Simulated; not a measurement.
# One crystal, many levels of theory: HfS2 (1T monolayer), part 2 of 2

Aim: the gap of HfS2 (1T monolayer) at several levels of theory on one structure, with the time that each takes.

Density functionals, hybrids and G0W0, plane waves, PAW. Known limits of the many-body steps: not at the basis limit; coarse mesh for a sheet; no spin-orbit coupling.

So far. Step 4 (HSE06 on the 6×6×1 mesh): The gap stands +0.85 eV against PBE. Step 5 (PBE0 on the 6×6×1 mesh): The gap stands +1.53 eV against PBE.

In doubt: masses and optical values from hybrid runs of this build are listed as unsure (step 7), which bears on the screening that GW takes from such a start.

## Step 6: G0W0@PBE, 6×6×1 mesh, 879 empty bands, screening to 110 eV

G0W0 replaces the xc potential by the self-energy, built once from these orbitals. Only a window of levels is corrected, while the sums run over the empty bands that the input names.

This step: G0W0 on PBE, plane waves, PAW.

The input, input.yaml:

```yaml
crystal:
  lattice:
    - [3.6556486985, 0.0, 0.0]
    - [-1.8278243492, 3.1658846402, 0.0]
    - [0.0, 0.0, 29.0]
  atoms:
    - { symbol: Hf, position: [0.0, 0.0, 0.5] }
    - { symbol: S, position: [0.3333333333, 0.6666666667, 0.549798938] }
    - { symbol: S, position: [0.6666666667, 0.3333333333, 0.450201062] }
  periodic: [true, true, false]
kpoints:
  mp_grid: { grid: [6, 6, 1] }
hamiltonian:
  xc: pbe
scf:
  occupations: { method: fixed }
  convergence: { dr2_threshold: 1.0e-10 }
gw:
  n_empty_bands: 879
  ecut_chi: 110.0
  qp_bands: [v2, c2]
  qp_kpoints: band_edges
  screening: { model: contour_deformation }
```

Started as:

```console
dft run input.yaml --threads 3 --pin off --max-ram 92160MiB --backend cuda --events-out ev --progress --plain --runs-dir out --devices 1 --max-vram 13GiB  # rebuilt from the run's record
```

Numbers of over 12 decimals in the logs are rounded to 6 here.

The log of the run:

```text
GPUs: using 1 of 1 available (devices: 1).
[...]
GPU FFT provider: cuFFT
GPU libraries: cuBLAS 13.8.2, cuFFT 12.4.0, cuSOLVER 12.3.4
Crystal: 3 atoms, lattice volume = 335.627 Å³
Basis set: ecut = 420 eV, 6433 PW (Γ)
Bands: 23, of which v1, the nominal top of the filled ones, is band 19 counted from 1 (18 counted from 0)
Symmetry: 12 space group operations
[...]
k-points: 7 of 36
[...]
1    21     -3.5880   -11.1632    -4.6769   -16.4701  0.7156    -2.9426    -2.9581  root
[...]
6    18     -8.2093   -18.3240     2.4778   -15.1210  0.6774    -8.9575    -8.9345  root
     6    19     -8.1414   -18.0896     2.5768   -14.6820  0.6983    -9.0063    -8.9721  root
     6    20     -3.6401   -10.2412    -4.8844   -15.7625  0.7242    -2.9883    -3.0033  root
     6    21     -2.7858   -10.9791    -4.9976   -16.6104  0.7000    -2.1354    -2.1521  root
[key lines of the parts left out:]
SCF converged after 9 iterations
Free energy (F): -17530.195467 eV
Fermi energy:    -6.409948 eV
```

It took 91 s on 1 × NVIDIA H100 80GB HBM3 (shared by 6 runs) with 3 threads of AMD EPYC 7R13 (Zen 3), shared host; peak memory 2.9 GiB.

Numbers from this step:

- bands summed: 898
- plane waves in the screening matrix: 895
- G0W0 gap on the mesh: 2.573 eV
- k of the valence top: 0, 0, 0
- k of the conduction bottom: 0, -0.5, 0
- starting gap on the mesh: 1.316 eV
- least direct G0W0 gap on the computed points: 3.428 eV

The gap on the mesh goes from 1.32 eV to 2.57 eV, a correction of +1.26 eV. Between the two edge states, bare exchange in place of the xc potential would open the gap by 6.66 eV, and correlation takes back 5.40 eV.

## Step 7: G0W0@HSE06, 6×6×1 mesh, 408 empty bands, screening to 66 eV

The same correction from a different start measures what one shot leaves open. Bands and cutoff are not those of the step before, so part of the change comes from them.

This step: G0W0 on HSE06, plane waves, PAW.

Changes to input.yaml since step 6:

```diff
@@ -13,9 +13,8 @@
 hamiltonian:
-  xc: pbe
+  xc: hse06
 scf:
   occupations: { method: fixed }
-  convergence: { dr2_threshold: 1.0e-10 }
 gw:
-  n_empty_bands: 879
-  ecut_chi: 110.0
+  n_empty_bands: 408
+  ecut_chi: 66.0
   qp_bands: [v2, c2]
```

The log of the run:

```text
GPUs: using 1 of 1 available (devices: 1).
[...]
GPU FFT provider: cuFFT
GPU libraries: cuBLAS 13.8.2, cuFFT 12.4.0, cuSOLVER 12.3.4
Crystal: 3 atoms, lattice volume = 335.627 Å³
Basis set: ecut = 420 eV, 6433 PW (Γ)
Bands: 23, of which v1, the nominal top of the filled ones, is band 19 counted from 1 (18 counted from 0)
Symmetry: 12 space group operations
[...]
k-points: 7 of 36
[...]
1    20     -4.1789    -9.9315    -3.8684   -14.4345  0.7833    -3.5364    -3.5443  root
     1    21     -3.2243   -10.6825    -4.2329   -15.5560  0.7701    -2.5737    -2.5838  root
[...]
6    18     -9.0589   -18.3225     2.2855   -15.8041  0.7442    -9.2933    -9.2918  root
     6    19     -9.0246   -18.1451     2.3594   -15.4875  0.7555    -9.3249    -9.3227  root
     6    20     -3.2559    -9.7914    -4.3640   -14.7482  0.7759    -2.6550    -2.6631  root
     6    21     -2.3424   -10.5732    -4.4274   -15.6172  0.7582    -1.7153    -1.7260  root
[key lines of the parts left out:]
Free energy (F): -17531.880664 eV
Fermi energy:    -7.065207 eV
```

Elapsed: 79 s, on 1 × NVIDIA H100 80GB HBM3 (shared by 6 runs) with 3 threads; peak memory 2.2 GiB; 99 s of CPU time.

Numbers from this step:

```
bands summed                                 : 427
plane waves in the screening matrix          : 429
G0W0 gap on the mesh                         : 3.024 eV
k of the valence top                         : 0, 0, 0
k of the conduction bottom                   : 0, -0.5, 0
starting gap on the mesh                     : 2.165 eV
least direct G0W0 gap on the computed points : 3.917 eV
```

Against the run with 6×6×1 mesh, 879 empty bands, screening to 110 eV on PBE, the gap moves by +0.45 eV, while the start moved by +0.85 eV.

## Step 8: All levels together

Times are wall times on 1 × NVIDIA H100 80GB HBM3 (shared by 6 runs) with 3 threads of AMD EPYC 7R13 (Zen 3), shared host, good to a factor of about two. G0W0 rows are gaps on the mesh, lowered by the amount that the mesh misses the start's edges, a rough step that assumes the same correction there, and left as they are where G0W0 moved an edge. Each GW time includes its own self-consistent start, and the row with a band path holds that path's cost.

```csv
level,mesh,"empty bands, cutoff",gap (eV),least direct gap (eV),time
PBE,6×6×1,-,1.32,2.07,7.8 s
PBE+SOC,9×9×1,-,1.26,1.98,9.9 s
HSE06,6×6×1,-,2.17,3.04,27 s
PBE0,6×6×1,-,2.85,3.72,21 s
G0W0@PBE,6×6×1,"879, 110 eV",2.57,-,91 s
G0W0@HSE06,6×6×1,"408, 66 eV",3.02,-,79 s
```

## Step 9: Summary of results

| Quantity | Value |
| --- | --- |
| PBE | 1.32 eV |
| PBE+SOC | 1.26 eV |
| HSE06 | 2.17 eV |
| PBE0 | 2.85 eV |
| G0W0@PBE | 2.57 eV (898 bands) |
| G0W0@HSE06 | 3.02 eV (427 bands) |
| how G0W0 is read | gap on the mesh, lowered by the amount that the mesh misses the start's edges, a rough step that assumes the same correction there |
| known limits | not at the basis limit; coarse mesh for a sheet; no spin-orbit coupling |

No functional comes within 0.25 eV of G0W0@PBE. Of the functionals, PBE0 lies nearest G0W0@PBE (+0.28 eV), at 0.24 times its time. The G0W0 values span 0.45 eV over their starting points, which themselves span 0.85 eV; the highest and lowest are at different counts of bands, so the spread is not like for like. PBE0 lies 0.68 eV above HSE06, from the long-range exchange that HSE06 screens away. Spin-orbit coupling changes the PBE gap by −0.06 eV; only rows marked SOC hold it. The G0W0 rows differ in bands and cutoff, so their differences hold a basis part of either sign. Bands and cutoff are finite, so the gap is not at the basis limit. The miss can reach some tenths of an eV and take either sign; the mesh is an error of its own. The mesh in the plane is coarse for a sheet; gap and any exciton binding can still move on denser ones.

[Paths, hosts, dates, memory and timing lines, banners, echoed tables and standing remarks are left out of the program output.]

[Logs are printed without paths, hosts, clocks, repeated set-up lines and the standing remarks that a program may print on its own settings, such as how far it seeks lower states.]

[Runs of the session that timed out or met a known fault of the program may be left out.]

[Cells called generated may have been cut or substituted from an entry of the Crystallography Open Database or the Materials Project.]

[Hosts, paths, dates, database ids (printed as entryN), source tags and the programs' standing remarks are cut or masked in the printed files.]
